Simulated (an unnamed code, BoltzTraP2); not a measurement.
# CdPbO2 (invented, alpha-NaFeO2 type): band edges, effective masses and transport, part 2 of 3

How do electrons and holes move in CdPbO2 (invented, alpha-NaFeO2 type)? Find the band edges, their curvature and the transport coefficients against doping.

unnamed code; DFT PBEsol, scalar-relativistic, plane waves, PAW.

So far, gap on the ground-state mesh (eV): step 3 (rough relaxation) 0.321; step 4 (k-mesh 12×12×12, smearing width 0.02 eV, other force threshold) 0.173; step 5 (k-mesh 12×12×12, smearing width 0.01 eV, other force threshold) 0.172. The relaxed cell has a = 3.486, c = 17.125 Å (conventional setting).

### 6. Bands over the whole zone

Transport needs the bands over the whole zone. They are solved at fixed density on 18×18×18 points, with empty bands.

input.yaml

```yaml
crystal:
  lattice:
    - [1.7429723495, 1.0063053884, 5.7082265207]
    - [-1.7429723495, 1.0063053884, 5.7082265207]
    - [0.0, -2.0126112771, 5.7082264325]
  atoms:
    - { symbol: Cd, position: [1.0, 0.0, 0.0] }
    - { symbol: Pb, position: [0.5, 0.5, 0.5] }
    - { symbol: O, position: [0.2597428841, 0.2597428841, 0.2597428841] }
    - { symbol: O, position: [0.7402571159, 0.7402571159, 0.7402571159] }
kpoints:
  mp_grid: { grid: [12, 12, 12] }
  band_path:
    path:
      - [[0.0, 0.0, 0.0], [0.5, 0.5, 0.5], [0.81261446, 0.18738554, 0.5]]
      - [[0.5, -0.18738554, 0.18738554], [0.5, 0.0, 0.0], [0.0, 0.0, 0.0], [0.34369277, -0.34369277, 0.0]]
      - [[0.65630723, 0.0, 0.34369277], [0.5, 0.0, 0.5], [0.0, 0.0, 0.0]]
    npoints: 8
hamiltonian:
  xc: pbesol
scf:
  occupations: { method: gaussian, width: 0.01 }
  n_extra_bands: 10
output:
  eigenvalues: true
  boltztrap: { nscf_kmesh: [18, 18, 18] }
checkpoint:
  read: start.run
  write: ck
  compress: false
  write_wavefunctions: false
  write_every: 100000
```

Command:

```console
$ dft run input.yaml --threads 2 --pin off --max-ram 5120MiB --backend cpu --events-out ev --progress --plain --runs-dir out
```

Numbers of over 12 decimals in the logs are rounded to 6 here.

Output:

```text
Warning: checkpoint.read: basis.xc_grid differs: saved 2, current 1 (points along each axis for each point of the dense box; where the key is left out runs that use forces, runs that use the stress, dielectric runs by a finite field, finite-displacement phonons, runs of phonons.displacement_patterns under a GGA or a meta-GGA, phonons by method: dfpt, dielectric runs by the response, runs on support functions, runs on [...]
[...]
Crystal: 4 atoms, lattice volume = 60.072 Å³
Basis set: ecut = 420 eV, 1159 PW (Γ), FFT grids on a1−a3, a2−a3, a3
Bands: 33, of which v1, the nominal top of the filled ones, is band 23 counted from 1 (22 counted from 0)
Symmetry: 12 space group operations
[...]
k-points: 189 of 1728
[...]
SCF iter   6: F=-21059.452839 eV  HF=-21059.452839 eV  |F-HF|=0.00e0  |Δ(HF+E_count)|=  3.64e-12  Δρ=1.04e-8  dr2=5.38e-14  ethr=1.00e-12  ⟨swp⟩=1.7  Hψ=15836  notcnv=0
SCF 1 converged in 6 iterations: F = -21059.452839 eV  dr2 = 5.38e-14
[...]
NSCF: frozen V_eff on 59 k-points
[...]
SCF converged after 6 iterations
Free energy (F): -21059.452839 eV
[...]
Internal energy: -21059.452839 eV  (E = F + TS)
E sigma→0 (E₀):  -21059.452839 eV
Fermi energy:    11.869153 eV
[...]
--- Band table (eV; the first three rows and the last of 189) ---
  k-point 0: bands = [... 19 lower, 9.6215, 9.6215, 10.5739, 10.5739, 13.4069, 15.7413, 18.8852, 18.8852, ... 6 higher]
  k-point 1: bands = [... 19 lower, 9.6125, 10.0107, 10.2349, 10.5093, 13.7618, 15.5835, 18.4005, 18.8659, ... 6 higher]
  k-point 2: bands = [... 19 lower, 9.5784, 9.6238, 10.3438, 10.7728, 14.5075, 15.1240, 17.5919, 18.7617, ... 6 higher]
  k-point 188: bands = [... 19 lower, 9.8302, 10.3411, 10.3411, 11.2912, 11.9548, 18.2155, 19.0548, 19.4983, ... 6 higher]
```

Run time: 7.9 s. Hardware: 2 threads of AMD EPYC 9R45, shared host; peak memory 0.79 GiB; 15 s of CPU time.

Electronic bands along the path, in eV, zero at the Fermi level of the run; v1 is the highest filled band, c1 the lowest empty one:

| point | v4 | v3 | v2 | v1 | c1 | c2 | c3 |
| --- | --- | --- | --- | --- | --- | --- | --- |
| Γ | -2.25 | -2.25 | -1.29 | -1.29 | 1.54 | 3.87 | 7.02 |
| halfway | -2.16 | -1.64 | -1.40 | -1.40 | 0.99 | 4.70 | 7.29 |
| T | -2.04 | -1.53 | -1.53 | -0.58 | 0.09 | 6.35 | 7.19 |
| halfway | -2.88 | -2.11 | -1.99 | -0.47 | 2.59 | 3.58 | 5.37 |
| H2 | -3.66 | -2.53 | -2.31 | -0.76 | 2.80 | 2.87 | 5.07 |
| jump to H0 | -3.66 | -2.53 | -2.31 | -0.76 | 2.80 | 2.87 | 5.07 |
| halfway | -3.58 | -2.91 | -2.49 | -0.25 | 2.48 | 4.10 | 4.67 |
| L | -3.31 | -2.67 | -1.99 | -0.97 | 2.24 | 4.05 | 5.78 |
| halfway | -2.37 | -2.30 | -1.72 | -0.56 | 2.66 | 3.45 | 5.14 |
| Γ | -2.25 | -2.25 | -1.29 | -1.29 | 1.54 | 3.87 | 7.02 |
| halfway | -2.85 | -2.68 | -1.60 | -0.30 | 2.32 | 4.07 | 5.27 |
| S0 | -3.42 | -2.74 | -2.25 | -0.65 | 2.77 | 2.91 | 5.09 |
| jump to S2 | -3.42 | -2.74 | -2.25 | -0.65 | 2.77 | 2.91 | 5.09 |
| halfway | -3.03 | -2.17 | -1.75 | -1.56 | 1.61 | 4.34 | 5.04 |
| F | -3.29 | -2.50 | -1.41 | -1.30 | 0.84 | 4.91 | 5.02 |
| halfway | -2.42 | -1.96 | -1.69 | -0.93 | 1.79 | 3.84 | 5.79 |
| Γ | -2.25 | -2.25 | -1.29 | -1.29 | 1.54 | 3.87 | 7.02 |

The electronic bands as a text plot (rows in eV, shown from -5.4 to 4.7 only; labels by their first letter):

```
    4.5 |        +        ++                 ++     +   ++
    4.0 |++               + ++++++     +    +  +          +++   +
    3.6 |         ++              + +++ +          +         +++
    3.2 |           +++  +         +     +++    ++
    2.8 |         ++ +++++        ++       +      +
    2.4 |                 ++++++++  +    ++ +  +++ +         +
    1.9 |        +                   ++ +    ++            ++ ++
    1.5 |++                            +            ++    +     +
    1.1 |  +    +                                     +  +
    0.7 |   +                                          ++
    0.3 |    +++
   -0.2 |       **       **                 ******
   -0.6 |    ***  **   **  **   ***        *      *
   -1.0 |   *       ***      ***   *               *      ****
   -1.4 |********                  ******** ****    *******   ***
   -1.8 |  * *******         ****** *** ****    **  **   *******
   -2.3 |****  ** ********       ***********      *** * *  ******
   -2.7 |       ****** **********  ******** *     **   *  *  *  *
   -3.1 |         ****    *  *             * **     ** *** **
   -3.5 |**           **  ****    *  ****   *******   *****    **
   -3.9 |  ******      ****   ** *  *    **  *****   *        *
   -4.4 |        *              ****       *****  * *      ***
   -4.8 |         ***************               ****      *
   -5.2 |                                           ******
         Γ   T        H|H    L         Γ         S|S   F        Γ
```

On this path the gap is indirect, 0.17 eV, with the valence top between Γ and S0 and the conduction bottom at T. The least direct gap is 0.66 eV.

### 7. Locating the extrema

An extremum need not lie on a mesh point. Small steps around each candidate give slope and curvature, and a Newton step moves towards the true extremum.

input.yaml, the sections that differ from step 6:

```yaml
kpoints:
  mp_grid: { grid: [12, 12, 12] }
output:
  eigenvalues: true
  eigenstates:
    kpoints:
      - [0.0, 0.222222222, -0.222222222]
      - [0.01628481, 0.205937412, -0.222222222]
      - [0.009402038, 0.23162426, -0.241026303]
      - [0.053332679, 0.275554901, -0.168889544]
      - [0.018163344, 0.217355367, -0.235518715]
      - [0.004866855, 0.204058878, -0.208925729]
      - [0.049226998, 0.248419021, -0.184510324]
      - [-0.026196799, 0.172995224, -0.25993412]
      [... 30 more points cut here ...]
# crystal, hamiltonian, scf, checkpoint: as in step 6
```

Output:

```text
[...]
Crystal: 4 atoms, lattice volume = 60.072 Å³
Basis set: ecut = 420 eV, 1159 PW (Γ), FFT grids on a1−a3, a2−a3, a3
Bands: 33, of which v1, the nominal top of the filled ones, is band 23 counted from 1 (22 counted from 0)
Symmetry: 12 space group operations
[...]
k-points: 189 of 1728
[...]
SCF iter   6: F=-21059.452839 eV  HF=-21059.452839 eV  |F-HF|=0.00e0  |Δ(HF+E_count)|=  3.64e-12  Δρ=1.04e-8  dr2=5.38e-14  ethr=1.00e-12  ⟨swp⟩=1.7  Hψ=15836  notcnv=0
SCF 1 converged in 6 iterations: F = -21059.452839 eV  dr2 = 5.38e-14
[...]
SCF converged after 6 iterations
Free energy (F): -21059.452839 eV
[...]
Internal energy: -21059.452839 eV  (E = F + TS)
E sigma→0 (E₀):  -21059.452839 eV
Fermi energy:    11.869153 eV
[...]
--- Band table (eV; the first three rows and the last of 189) ---
  k-point 0: bands = [... 19 lower, 9.6215, 9.6215, 10.5739, 10.5739, 13.4069, 15.7413, 18.8852, 18.8852, ... 6 higher]
  k-point 1: bands = [... 19 lower, 9.6125, 10.0107, 10.2349, 10.5093, 13.7618, 15.5835, 18.4005, 18.8659, ... 6 higher]
  k-point 2: bands = [... 19 lower, 9.5784, 9.6238, 10.3438, 10.7728, 14.5075, 15.1240, 17.5919, 18.7617, ... 6 higher]
  k-point 188: bands = [... 19 lower, 9.8302, 10.3411, 10.3411, 11.2912, 11.9548, 18.2155, 19.0548, 19.4983, ... 6 higher]
```

The job ended after 3.1 s (2 threads; peak memory 0.6 GiB).

### 8. Locating the extrema

input.yaml, the sections that differ from step 7:

```yaml
output:
  eigenvalues: true
  eigenstates:
    kpoints:
      - [0.0, 0.231380744, -0.231380744]
      - [0.00542827, 0.225952474, -0.231380744]
      - [0.003134013, 0.234514757, -0.237648771]
      - [0.01777756, 0.249158304, -0.213603185]
      - [0.006054448, 0.22975846, -0.235812909]
      - [0.001622285, 0.225326296, -0.22694858]
      - [0.016408999, 0.240113011, -0.218810112]
      - [-0.008732266, 0.214971745, -0.243951377]
      [... 30 more points cut here ...]
# crystal, kpoints, hamiltonian, scf, checkpoint: as in step 7
```

Output:

```text
[...]
Crystal: 4 atoms, lattice volume = 60.072 Å³
Basis set: ecut = 420 eV, 1159 PW (Γ), FFT grids on a1−a3, a2−a3, a3
Bands: 33, of which v1, the nominal top of the filled ones, is band 23 counted from 1 (22 counted from 0)
Symmetry: 12 space group operations
[...]
k-points: 189 of 1728
[...]
--- Band table (eV; the first three rows and the last of 189) ---
  k-point 0: bands = [... 19 lower, 9.6215, 9.6215, 10.5739, 10.5739, 13.4069, 15.7413, 18.8852, 18.8852, ... 6 higher]
  k-point 1: bands = [... 19 lower, 9.6125, 10.0107, 10.2349, 10.5093, 13.7618, 15.5835, 18.4005, 18.8659, ... 6 higher]
  k-point 2: bands = [... 19 lower, 9.5784, 9.6238, 10.3438, 10.7728, 14.5075, 15.1240, 17.5919, 18.7617, ... 6 higher]
  k-point 188: bands = [... 19 lower, 9.8302, 10.3411, 10.3411, 11.2912, 11.9548, 18.2155, 19.0548, 19.4983, ... 6 higher]
[key lines of the parts left out:]
SCF converged after 6 iterations
Free energy (F): -21059.452839 eV
Fermi energy:    11.869153 eV
```

The job ended after 3 s (2 threads; peak memory 0.59 GiB).

### 9. Effective masses

Central differences along 13 directions give the curvature at each extremum. Two step lengths are used, which the caption names.

input.yaml, the sections that differ from step 8:

```yaml
output:
  eigenvalues: true
  eigenstates:
    kpoints:
      - [-0.5, -0.5, -0.5]
      - [-0.497780779, -0.502219221, -0.5]
      - [-0.498718732, -0.498718732, -0.502562536]
      - [-0.49273206, -0.49273206, -0.49273206]
      - [-0.49752478, -0.500663233, -0.501811987]
      - [-0.499336767, -0.50247522, -0.498188013]
      - [-0.493291564, -0.496430017, -0.494860791]
      - [-0.503569983, -0.506708436, -0.505139209]
      [... 204 more points cut here ...]
# crystal, kpoints, hamiltonian, scf, checkpoint: as in step 8
```

Output:

```text
[...]
Crystal: 4 atoms, lattice volume = 60.072 Å³
Basis set: ecut = 420 eV, 1159 PW (Γ), FFT grids on a1−a3, a2−a3, a3
Bands: 33, of which v1, the nominal top of the filled ones, is band 23 counted from 1 (22 counted from 0)
Symmetry: 12 space group operations
[...]
k-points: 189 of 1728
[...]
SCF iter   6: F=-21059.452839 eV  HF=-21059.452839 eV  |F-HF|=0.00e0  |Δ(HF+E_count)|=  3.64e-12  Δρ=1.04e-8  dr2=5.38e-14  ethr=1.00e-12  ⟨swp⟩=1.7  Hψ=15836  notcnv=0
SCF 1 converged in 6 iterations: F = -21059.452839 eV  dr2 = 5.38e-14
[...]
SCF converged after 6 iterations
Free energy (F): -21059.452839 eV
[...]
Internal energy: -21059.452839 eV  (E = F + TS)
E sigma→0 (E₀):  -21059.452839 eV
Fermi energy:    11.869153 eV
[...]
--- Band table (eV; the first three rows and the last of 189) ---
  k-point 0: bands = [... 19 lower, 9.6215, 9.6215, 10.5739, 10.5739, 13.4069, 15.7413, 18.8852, 18.8852, ... 6 higher]
  k-point 1: bands = [... 19 lower, 9.6125, 10.0107, 10.2349, 10.5093, 13.7618, 15.5835, 18.4005, 18.8659, ... 6 higher]
  k-point 2: bands = [... 19 lower, 9.5784, 9.6238, 10.3438, 10.7728, 14.5075, 15.1240, 17.5919, 18.7617, ... 6 higher]
  k-point 188: bands = [... 19 lower, 9.8302, 10.3411, 10.3411, 11.2912, 11.9548, 18.2155, 19.0548, 19.4983, ... 6 higher]
```

Elapsed: 4.5 s, on 2 threads; peak memory 0.59 GiB; 8.6 s of CPU time.

This step gave:

```
gap                             : 0.1534 eV
least direct gap at the extrema : 0.6636 eV
```

Principal masses from central differences at 0.008 and 0.03 1/Å; none where several bands meet, where no mass tensor could be fitted or where the gap at the point is too small for a parabola. Band extrema:

| band | point | k1 | k2 | k3 | valleys in the zone | degeneracy | E - E_VBM (eV) | direct gap there (eV) | m1 (m_e) | m2 (m_e) | m3 (m_e) | DOS mass of one valley (m_e) | conductivity mass (m_e) | non-parabolicity (1/eV) |
| --- | --- | --- | --- | --- | --- | --- | --- | --- | --- | --- | --- | --- | --- | --- |
| conduction | T | -0.5 | -0.5 | -0.5 | 1 | 1 | 0.1534 | 0.6636 | 0.11 | 0.226 | 0.226 | 0.178 | 0.168 | 0.8 |
| conduction | F | 0 | -0.5 | -0.5 | 3 | 1 | 0.9073 | 2.142 | 0.234 | 0.268 | 1.59 | 0.464 | 0.348 | - |
| valence | Γ-S_0 0.67 | 0 | 0.2318 | -0.2318 | 6 | 1 | 0 | 2.197 | 0.344 | 0.828 | 1.27 | 0.711 | 0.611 | - |
| valence | (0.37,0.37,0.56) | 0.3742 | 0.3742 | -0.4412 | 6 | 1 | -0.1377 | 1.859 | 0.33 | 1.25 | 3.67 | 1.15 | 0.731 | - |

Cartesian directions of the cell. Directional masses, by row:

| band | point | branch from the edge | offset from the edge (eV) | m along 100 (m_e) | m along 010 (m_e) | m along 001 (m_e) | m along 110 (m_e) | m along 101 (m_e) | m along 011 (m_e) | m along 111 (m_e) |
| --- | --- | --- | --- | --- | --- | --- | --- | --- | --- | --- |
| conduction | T | 1 | 0 | 0.226 | 0.226 | 0.11 | 0.226 | 0.148 | 0.148 | 0.167 |
| conduction | F | 1 | 0 | 0.551 | 0.323 | 0.269 | 0.744 | 0.257 | 0.247 | 0.301 |
| valence | Γ-S_0 0.67 | 1 | 0 | 0.537 | 0.702 | 0.607 | 0.496 | 0.38 | 0.494 | 0.353 |
| valence | (0.37,0.37,0.56) | 1 | 0 | 3.81 | 0.57 | 0.495 | 0.947 | 0.872 | 1.22 | 1.58 |

The refined gap is 0.153 eV, 19 meV under the value on the ground-state mesh, which misses an extremum. Spin–orbit coupling is left out, and with these heavy atoms it can move the edges and change the masses.

(Continued in part 3 of 3.)

[Launcher and loader lines and one remark on files are left out of these logs.]

[Logs are printed without paths, hosts, clocks, repeated set-up lines and the standing remarks that a program may print on its own settings, such as how far it seeks lower states.]

[Hosts, paths, dates, database ids (printed as entryN), source tags and the programs' standing remarks are cut or masked in the printed files.]
